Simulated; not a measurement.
## InS (GaSe type monolayer): band gap by G0W0 on PBE

Aim: the quasiparticle gap of InS (GaSe type monolayer), starting from PBE.

Method: PBE, then G0W0 on it, plane waves, PAW.

### 1. Starting point

The cell holds 4 atoms: 2 In and 2 S. Cell: a = 3.920 Å, b = 3.920 Å, c = 37.600 Å, α = 90.0°, β = 90.0°, γ = 120.0°. Vacuum lies along c.

As a file:

```cif
data_structure
_symmetry_space_group_name_H-M 'P 1'
_symmetry_Int_Tables_number 1
_cell_length_a 3.9200
_cell_length_b 3.9200
_cell_length_c 37.6000
_cell_angle_alpha 90.000
_cell_angle_beta 90.000
_cell_angle_gamma 120.000
_cell_volume 500.37
loop_
_atom_site_label
_atom_site_type_symbol
_atom_site_fract_x
_atom_site_fract_y
_atom_site_fract_z
_atom_site_occupancy
In1 In 0.33333 0.66667 0.53763 1
In2 In 0.33333 0.66667 0.46237 1
S3 S 0.66667 0.33333 0.56902 1
S4 S 0.66667 0.33333 0.43098 1
```

The start is a generated structure, not a measured one. At the settings of the band run the largest force is still 0.07 eV/Å. The Coulomb interaction is cut off across the vacuum.

### 2. Relaxation

The structure is relaxed first.

This step: DFT, PBE-D3(BJ), plane waves, PAW; PAW set soft_1.

Contents of input.yaml:

```yaml
crystal:
  lattice:
    - [3.92, 0.0, 0.0]
    - [-1.96, 3.3948195828, 0.0]
    - [0.0, 0.0, 37.6]
  atoms:
    - { symbol: In, position: [0.3333333333, 0.6666666667, 0.5376329787] }
    - { symbol: In, position: [0.3333333333, 0.6666666667, 0.4623670213] }
    - { symbol: S, position: [0.6666666667, 0.3333333333, 0.5690159575] }
    - { symbol: S, position: [0.6666666667, 0.3333333333, 0.4309840425] }
  periodic: [true, true, false]
kpoints:
  mp_grid: { grid: [6, 6, 1] }
hamiltonian:
  xc: pbe
  dispersion: d3bj
  pseudopotentials: { kind: paw, paw: { folder: soft_1 } }
scf:
  occupations: { method: fermi_dirac, width: 0.02 }
relax:
  f_tol: 0.01
  max_steps: 100
  cell: {}
output:
  write_density: true
  write_potential: true
  elf: true
  volumetric_format: npy
```

Command:

```bash
> dft run input.yaml --threads 8 --pin off --max-ram 17510MiB --backend cpu --events-out ev --progress --plain --runs-dir out
```

Numbers of over 12 decimals in the logs are rounded to 6 here.

The program printed:

```text
Engine: dft, aarch64-unknown-linux-gnu
Pseudopotentials: kind: paw
Pseudopotential: In, paw, valence charge 13, recommended cutoff 420 eV (normal), soft_1/In.paw
Pseudopotential: S, paw, valence charge 6, recommended cutoff 420 eV (normal), soft_1/S.paw
Functional definition: PBE
  parameter kappa = 0.804
  parameter beta = 0.066725
  exchange = pbe_x(kappa = kappa, mu = beta*pi^2/3)
  correlation = pbe_c(beta = beta)
Crystal: 4 atoms, lattice volume = 500.369 Å³
Basis set: ecut = 420 eV, 9917 PW (Γ), exchange–correlation on 54×54×512 points (8 copies of the dense FFT grid, shifted against one another)
Bands: 23, of which v1, the nominal top of the filled ones, is band 19 counted from 1 (18 counted from 0)
Symmetry: 12 space group operations
Space group: P-6m2 (ITA 187), of the structure as read, at distance tolerance 7.9e-5 Å
k-points: 7 of 36 (time reversal used)
Non-local potential: In, projectors of the file, l = 0: 2, l = 1: 2, l = 2: 2, l = 3: 1
Non-local potential: S, projectors of the file, l = 0: 2, l = 1: 2, l = 2: 1
PAW form: soft (Blöchl's): semilocal exchange-correlation on the pseudo side does not see the compensation charge
PAW one-centre angular grid: In, 590 points (default); XC on 64 Gauss nodes
PAW one-centre angular grid: S, 110 points (default); XC on 64 Gauss nodes
Initial density: superposition of atomic densities (neutral atoms: chi_scale 0, normalization atom)
Initial wavefunctions: pseudopotential atomic-orbital guess
Functional: x = pbe(κ = 0.804, μ = 0.219515), c = pbe(β = 0.066725)
SCF iter   1: F=—  HF=-13003.729385 eV  |F-HF|=—  |Δ(HF+E_count)|=         —  Δρ=1.77e-2  dr2=3.40e0  ethr=3.10e-3  ⟨swp⟩=15.3  Hψ=1357  notcnv=0
preconditioner: auto → Resta (q_TF=auto, 1.775 Å⁻¹)  ε∞=1.6  [insulator: Δε(μ)=1.869 eV  Ē_g=12.986 eV  σ=0.020 eV  W_gap=1.00  n_scr=20 (ndim 8)  ℏωp=10.2 eV  f_vac=0.755  D(μ)=0.00/eV (n_scr^D=0)  ε∞_Penn≈1.6  vacuum switching on, ρ_ref=1.2e-2 e/Å³]
SCF iter   2: F=—  HF=-13003.069428 eV  |F-HF|=—  |Δ(HF+E_count)|=   6.60e-1  Δρ=9.52e-3  dr2=1.12e0  ethr=3.10e-3  ⟨swp⟩=5.3  Hψ=508  notcnv=0
SCF iter   3: F=—  HF=-13002.902634 eV  |F-HF|=—  |Δ(HF+E_count)|=   1.67e-1  Δρ=4.81e-3  dr2=1.32e-1  ethr=2.95e-3  ⟨swp⟩=4.3  Hψ=367  notcnv=0
SCF iter   4: F=—  HF=-13002.893154 eV  |F-HF|=—  |Δ(HF+E_count)|=   9.48e-3  Δρ=1.79e-3  dr2=1.29e-2  ethr=3.47e-4  ⟨swp⟩=3.3  Hψ=359  notcnv=0
SCF iter   5: F=—  HF=-13002.893932 eV  |F-HF|=—  |Δ(HF+E_count)|=   7.78e-4  Δρ=2.55e-4  dr2=3.43e-4  ethr=3.39e-5  ⟨swp⟩=3.4  Hψ=355  notcnv=0
SCF iter   6: F=—  HF=-13002.894092 eV  |F-HF|=—  |Δ(HF+E_count)|=   1.61e-4  Δρ=7.35e-5  dr2=1.79e-5  ethr=9.04e-7  ⟨swp⟩=3.1  Hψ=403  notcnv=0
SCF iter   7: F=—  HF=-13002.894137 eV  |F-HF|=—  |Δ(HF+E_count)|=   4.43e-5  Δρ=1.25e-5  dr2=2.05e-6  ethr=4.72e-8  ⟨swp⟩=3.1  Hψ=334  notcnv=0
SCF iter   8: F=-13002.894137 eV  HF=-13002.894137 eV  |F-HF|=1.29e-8  |Δ(HF+E_count)|=   6.59e-7  Δρ=3.15e-6  dr2=8.09e-8  ethr=2.63e-10  ⟨swp⟩=13.4  Hψ=1895  notcnv=0
SCF 1 converged in 8 iterations: F = -13002.894137 eV  dr2 = 8.09e-8
  greatest PAW one-centre occupation: 0.982 electrons in one spin orbital (limit 2), on the In atom at site 0 (counted from 0), in its partial waves of l = 2
relax step   1: F+E_penalty+E_count = -13002.89413742 eV  Δ(F+E_penalty+E_count) = +0.000e0 eV  max|allowed force component| = 8.472e-2 eV/Å  Δτ_max = 0.0000 Å  P = -1.065 N/m  Ω = 500.369 Å³  fix = [c, alpha, beta]  reactions: c -0.000 N/m  (8 SCF iters, dr2 threshold 1.00e-7 eV, accepted)
[...]
relax step   2: F+E_penalty+E_count = -13002.88134899 eV  Δ(F+E_penalty+E_count) = +1.279e-2 eV  max|allowed force component| = 5.042e-1 eV/Å  Δτ_max = 0.0605 Å  P = -0.278 N/m  Ω = 492.824 Å³  energy of the carried Pulay correction = +2.049e-4 eV  fix = [c, alpha, beta]  (6 SCF iters, dr2 threshold 4.00e-7 eV, rejected (line search))
[...]
relax step   3: F+E_penalty+E_count = -13002.90461379 eV  Δ(F+E_penalty+E_count) = -1.048e-2 eV  max|allowed force component| = 6.403e-3 eV/Å  Δτ_max = 0.0141 Å  P = -0.334 N/m  Ω = 493.037 Å³  energy of the carried Pulay correction = +1.990e-4 eV  fix = [c, alpha, beta]  reactions: c -0.000 N/m  (10 SCF iters, accepted)
[...]
relax step   4: F+E_penalty+E_count = -13002.90552699 eV  Δ(F+E_penalty+E_count) = -9.132e-4 eV  max|allowed force component| = 6.267e-2 eV/Å  Δτ_max = 0.0136 Å  P = -0.063 N/m  Ω = 488.053 Å³  energy of the carried Pulay correction = +3.360e-4 eV  fix = [c, alpha, beta]  reactions: c -0.000 N/m  (6 SCF iters, dr2 threshold 1.21e-7 eV, accepted)
[...]
relax step   5: F+E_penalty+E_count = -13002.90584189 eV  Δ(F+E_penalty+E_count) = -3.149e-4 eV  max|allowed force component| = 1.700e-2 eV/Å  Δτ_max = 0.0079 Å  P = +0.035 N/m  Ω = 488.892 Å³  energy of the carried Pulay correction = +3.129e-4 eV  fix = [c, alpha, beta]  reactions: c +0.000 N/m  (5 SCF iters, dr2 threshold 2.45e-7 eV, accepted)
[...]
relax step   6: F+E_penalty+E_count = -13002.90586996 eV  Δ(F+E_penalty+E_count) = -2.808e-5 eV  max|allowed force component| = 1.130e-4 eV/Å  Δτ_max = 0.0016 Å  P = -0.001 N/m  Ω = 488.869 Å³  energy of the carried Pulay correction = +3.135e-4 eV  fix = [c, alpha, beta]  reactions: c -0.000 N/m  (5 SCF iters, dr2 threshold 1.81e-8 eV, accepted)
[...]
relax step   7: F+E_penalty+E_count = -13002.90555513 eV  Δ(F+E_penalty+E_count) = +3.148e-4 eV  max|allowed force component| = 1.480e-4 eV/Å  Δτ_max = 0.0000 Å  P = -0.002 N/m  Ω = 488.869 Å³  fix = [c, alpha, beta]  reactions: c -0.000 N/m  stress off target by 2.00e-3 N/m on what of the cell is left free  SCF on the basis re-selected at this cell (its energy is not comparable with the rows above)  (7 SCF iters)
basis re-selected at this cell: Δ(F+E_penalty+E_count) = +3.148e-4 eV, ΔP = -0.001 N/m vs the last step (what re-selecting the basis moved, of the pressure what is left beyond the Pulay correction that the steps carried, after the strain that the cell walked since its last selection, with what the two solves' SCF thresholds leave and, on support functions, any second-order correction that the steps lacked; it is no m [...]
WARN: The output density's exchange-correlation potential varies sharply where the density is thin. Do not read a vacuum level from v_tot or v_xc, or from such a field of the output density. On a cell that repeats whose density bears no net charge and no dipole along the vacuum's axis use v_es (v_loc + v_h of the components); under efield.dipole_correction with no amplitude use v_es + v_field, which holds any externa [...]
SCF converged after 7 iterations
Free energy (F): -13002.905555 eV
Harris-Foulkes:  -13002.905555 eV  (|F-HF|=4.00e-11)
Internal energy: -13002.905555 eV  (E = F + TS)
E sigma→0 (E₀):  -13002.905555 eV
Fermi energy:    -5.460664 eV
--- Per-component energies (eV) ---
  E_band       = -596.266492
  E_kinetic    = 646.662383
  E_local      = -74815.402638  (includes V_loc(G=0)·N_el)
  E_nonlocal   = 723.580714
  E_hartree    = 36883.055086
  E_xc         = -462.026087
  E_vxc        = -341.957271  (∫ρ·V_xc dr)
  E_paw        = -9636.849882  (= ΣΔE_a)
  E_vpaw       = -575.260206  (= ΣTr[D̂ρ^β])
  E_aug_tail   = 0.000293  (compensation charges beyond the density's cutoff)
  E_ewald      = 33658.913594
  E_disp       = -0.839018  (pairwise vdW)
  E_smearing   = -0.000000  (= −TS)
  E_closure    = 0.000000  (closes the sum)
  Σ components = -13002.905555   (vs F -13002.905555, Δ=0.00e0)
--- Forces (eV/Å), atoms counted from 1 ---
  atom   1  In     0.00000000    -0.00000000    -0.00014804
  atom   2  In     0.00000000    -0.00000000     0.00014804
  atom   3  S      0.00000000     0.00000000    -0.00004972
  atom   4  S      0.00000000     0.00000000     0.00004972
  max |Σ_I F_I| component: 6.94e-17 eV/Å
--- 2D stress c σ (N/m, compression-positive) ---
       -0.001997       0.000000       0.000000
        0.000000      -0.001997       0.000000
        0.000000       0.000000       0.000000
  P = ½ c Tr σ = -0.0020 N/m
--- Band table (eV; the first three rows and the last of 7) ---
  k-point 0: bands = [... 15 lower, -7.1194, -7.0579, -7.0579, -6.4926, -4.5501, -3.1141, -0.7844, -0.7844]
  k-point 1: bands = [... 15 lower, -7.9813, -7.4052, -7.3134, -6.4075, -3.7010, -2.4524, -1.6392, -0.6911]
  k-point 2: bands = [... 15 lower, -8.1856, -7.9009, -7.7603, -6.6648, -3.6525, -3.4159, -1.6145, -1.1933]
  k-point 6: bands = [... 15 lower, -9.3508, -8.1884, -7.7792, -7.2946, -3.6757, -2.8667, -2.1401, -1.0938]
--- Relaxed structure (6 steps of the walk, 5 accepted, 1 SCFs on fresh bases) ---
  F+E_penalty+E_count = -13002.90555513 eV   max|allowed force component| = 1.480e-4 eV/Å   (the final SCF, on the basis selected at the relaxed cell)
  cell:  # Å, volume = 488.8689 Å³
    - [3.874690, 0.0, 0.0]
    - [-1.937345, 3.355580, 0.0]
    - [0.0, 0.0, 37.6]
  atoms:
    - { symbol: In, position: [0.333333, 0.666667, 0.537216] }
    - { symbol: In, position: [0.333333, 0.666667, 0.462784] }
    - { symbol: S, position: [0.666667, 0.333333, 0.568977] }
    - { symbol: S, position: [0.666667, 0.333333, 0.431023] }
```

It took 8.4 s on 8 threads of Arm Neoverse V2, shared host; peak memory 0.76 GiB.

The steps of the relaxation:

```
step  energy less that of the first step (eV)  largest force component (eV/Å)  volume (Å³)
   1                                   0.0000                          0.0847       500.37
   2                                   0.0128                          0.5042       492.82
   3                                  -0.0105                          0.0064       493.04
   4                                  -0.0114                          0.0627       488.05
   5                                  -0.0117                          0.0170       488.89
   6                                  -0.0117                          0.0001       488.87
  7*                                  -0.0114                          0.0001       488.87
```

Relaxation steps marked * repeat the geometry before them on a plane-wave basis chosen anew for their cell, so energy and pressure can jump there. Relaxation step 2 was tried and not accepted.

Forces are held to the 12 operations that the run works with; a distortion that breaks them can't arise in this run.

```
cell as run  before  after  change
      a (Å)   3.920  3.875  -1.2 %
      b (Å)   3.920  3.875  -1.2 %
```

The atoms that moved most (Å, along periodic axes as changes of fractional coordinates times the final cell, across vacuum about the mean position):

| atom | dx | dy | dz | length |
| --- | --- | --- | --- | --- |
| In2 | 0.000 | 0.000 | 0.016 | 0.016 |
| In1 | 0.000 | 0.000 | -0.016 | 0.016 |

The program's warnings for this run: xc potential rough in thin density.

### 3. The PBE band structure

Levels along a band path and on the mesh show where this functional puts the band edges.

This step: DFT, PBE, plane waves, PAW; PAW set soft_1.

The cell differs from the one that the last finished run ended in (c 37.600 → 33.600 Å).

Contents of input.yaml:

```yaml
crystal:
  lattice:
    - [3.8746900943, 0.0, 0.0]
    - [-1.9373450472, 3.3555800535, 0.0]
    - [0.0, 0.0, 33.6]
  atoms:
    - { symbol: In, position: [0.3333333333, 0.6666666667, 0.5416468838] }
    - { symbol: In, position: [0.3333333333, 0.6666666667, 0.4583531162] }
    - { symbol: S, position: [0.6666666667, 0.3333333333, 0.5771880824] }
    - { symbol: S, position: [0.6666666667, 0.3333333333, 0.4228119176] }
  periodic: [true, true, false]
kpoints:
  mp_grid: { grid: [6, 6, 1] }
  band_path:
    path:
      - [0, 0, 0]
      - [0.5, 0, 0]
      - [0.3333333333333, 0.3333333333333, 0]
      - [0, 0, 0]
    npoints: 10
hamiltonian:
  xc: pbe
  pseudopotentials: { kind: paw, paw: { folder: soft_1 } }
scf:
  occupations: { method: fermi_dirac, width: 0.02 }
  n_extra_bands: 5
output:
  eigenvalues: true
  forces: true
  stress: true
  write_density: true
  write_potential: true
  elf: true
  volumetric_format: npy
```

The program printed:

```text
[...]
Crystal: 4 atoms, lattice volume = 436.862 Å³
Basis set: ecut = 420 eV, 8657 PW (Γ), exchange–correlation on 54×54×450 points (8 copies of the dense FFT grid, shifted against one another)
Bands: 24, of which v1, the nominal top of the filled ones, is band 19 counted from 1 (18 counted from 0)
Symmetry: 12 space group operations
[...]
k-points: 7 of 36 (time reversal used)
[...]
SCF iter   1: F=—  HF=-13002.891368 eV  |F-HF|=—  |Δ(HF+E_count)|=         —  Δρ=1.90e-2  dr2=3.37e0  ethr=3.10e-3  ⟨swp⟩=17.7  Hψ=1475  notcnv=0
[...]
SCF iter   8: F=-13002.066535 eV  HF=-13002.066535 eV  |F-HF|=1.20e-8  |Δ(HF+E_count)|=   1.02e-6  Δρ=2.90e-6  dr2=4.25e-8  ethr=2.63e-10  ⟨swp⟩=22.9  Hψ=2213  notcnv=0
SCF 1 converged in 8 iterations: F = -13002.066535 eV  dr2 = 4.25e-8
[...]
NSCF: frozen V_eff on 31 k-points
SCF converged after 8 iterations
Free energy (F): -13002.066535 eV
[...]
Internal energy: -13002.066535 eV  (E = F + TS)
E sigma→0 (E₀):  -13002.066535 eV
Fermi energy:    -5.460653 eV
[...]
--- Forces (eV/Å), atoms counted from 1 ---
  atom   1  In    -0.00000000     0.00000000     0.06019786
  atom   2  In    -0.00000000     0.00000000    -0.06019786
  atom   3  S      0.00000000    -0.00000000     0.06729992
  atom   4  S      0.00000000    -0.00000000    -0.06729992
  max |Σ_I F_I| component: 6.48e-17 eV/Å
--- 2D stress c σ (N/m, compression-positive) ---
        1.123929       0.000000       0.000000
        0.000000       1.123929       0.000000
        0.000000       0.000000       0.000000
  P = ½ c Tr σ = 1.1239 N/m
--- Band table (eV; the first three rows and the last of 7) ---
  k-point 0: bands = [... 15 lower, -7.1194, -7.0579, -7.0579, -6.4926, -4.5501, -3.1141, -0.7843, -0.7843, ... 1 higher]
  k-point 1: bands = [... 15 lower, -7.9813, -7.4052, -7.3134, -6.4074, -3.7010, -2.4524, -1.6392, -0.6910, ... 1 higher]
  k-point 2: bands = [... 15 lower, -8.1856, -7.9009, -7.7603, -6.6648, -3.6524, -3.4159, -1.6145, -1.1933, ... 1 higher]
  k-point 6: bands = [... 15 lower, -9.3508, -8.1884, -7.7792, -7.2946, -3.6757, -2.8666, -2.1400, -1.0937, ... 1 higher]
```

Wall time 3.2 s (8 threads); peak memory 0.84 GiB.

This step gave:

```yaml
filled_bands: 19
gap: 1.854 eV
valence_top_at: k = (0.100, 0.100, 0.000)
conduction_bottom_at: Γ
least_direct_gap: 1.942 eV
cell_height: 33.6 Å
thickness_between_outer_atoms: 5.187 Å
ionisation_potential_top_face: 6.404 eV
electron_affinity_top_face: 4.550 eV
```

Over mesh and path the gap is 1.854 eV, from k = (0.100, 0.100, 0.000) to k = Γ. The least direct gap found is 1.942 eV, at k = Γ. On the 6×6×1 mesh alone the same run gives 1.857 eV, so that mesh misses an edge of PBE: 1.857 − 1.854 = +0.003 eV.

The electronic bands at the labelled points (eV, zero at the top of the highest nominally filled band):

| point | band 16 | band 17 | band 18 | band 19 | band 20 | band 21 | band 22 | band 23 |
| --- | --- | --- | --- | --- | --- | --- | --- | --- |
| Γ | -0.72 | -0.65 | -0.65 | -0.09 | 1.85 | 3.29 | 5.62 | 5.62 |
| halfway | -1.83 | -1.26 | -1.14 | -0.05 | 3.01 | 3.30 | 5.17 | 5.20 |
| M | -1.72 | -1.61 | -1.56 | -0.82 | 2.43 | 2.76 | 4.47 | 4.94 |
| halfway | -2.35 | -1.97 | -1.45 | -0.80 | 2.77 | 3.24 | 4.70 | 5.06 |
| K | -2.95 | -1.78 | -1.38 | -0.89 | 2.73 | 3.54 | 4.26 | 5.31 |
| halfway | -1.77 | -1.75 | -1.56 | -0.09 | 3.29 | 3.60 | 4.85 | 5.57 |
| Γ | -0.72 | -0.65 | -0.65 | -0.09 | 1.85 | 3.29 | 5.62 | 5.62 |

Electrostatic potential energy in the ca plane at fractional y = 0.333, with atoms of S within 0.2 Å of it. With pseudopotentials it is smooth inside the atoms' cores, unlike the true potential.

Ten even steps from '0' (-41 eV) to '9' (0 eV), each cell a mean:
```
99999999999999999998778888999988887789999999
99999999999999999973116899999999731158999999
99999999999999999840002799999998600017999999
99999999999999999840002799999998500007999999
99999999999999999962015899999998730048999999
99999999999999999987678889999988876689999999
99999999999999999999888888899888888999999999
99999999999999999999987778898877788999999999
99999999999999999999987777898877788999999999
99999999999999999999988788899887888999999999
```
Columns run along c (16.0 Å, from fractional 0.20 to 0.68 of the cell; values clipped at the 3rd and 97th percentile), rows up along a (3.9 Å). Atoms in or near the plane, at fractional coordinates: S at (0.58, 0.67), S at (0.42, 0.67).

ELF in the ca plane at fractional y = 0.333, with atoms of S within 0.2 Å of it. It is the smooth field of the valence electrons, not physical close to the nuclei.

Ten even steps from '0' (0.00) to '9' (0.92), each cell a mean:
```
00000000000000024688887421111123578887531000
00000000000000247899788731000125887899863100
00000000000001358996138741000036861289974200
00000000000001358996027741000036850289974200
00000000000000247998678741000125887799863100
00000000000000125788887421111123688888642000
00000000000000001345553222333222245554210000
00000000000000000001111222354322211100000000
00000000000000000000111222354322111100000000
00000000000000001234543222343222234543100000
```
Columns run along c (16.0 Å, from fractional 0.20 to 0.68 of the cell), rows up along a (3.9 Å). Atoms in or near the plane, at fractional coordinates: S at (0.58, 0.67), S at (0.42, 0.67).

[end of part 1 of 2]

[Paths, hosts, dates, memory and timing lines, banners, echoed tables and standing remarks are left out of the program output.]

[Logs are printed without paths, hosts, clocks, repeated set-up lines and the standing remarks that a program may print on its own settings, such as how far it seeks lower states.]

[Runs of the session that timed out or met a known fault of the program may be left out.]

[Cells called generated may have been cut or substituted from an entry of the Crystallography Open Database or the Materials Project.]

[Hosts, paths, dates, database ids (printed as entryN), source tags and the programs' standing remarks are cut or masked in the printed files.]
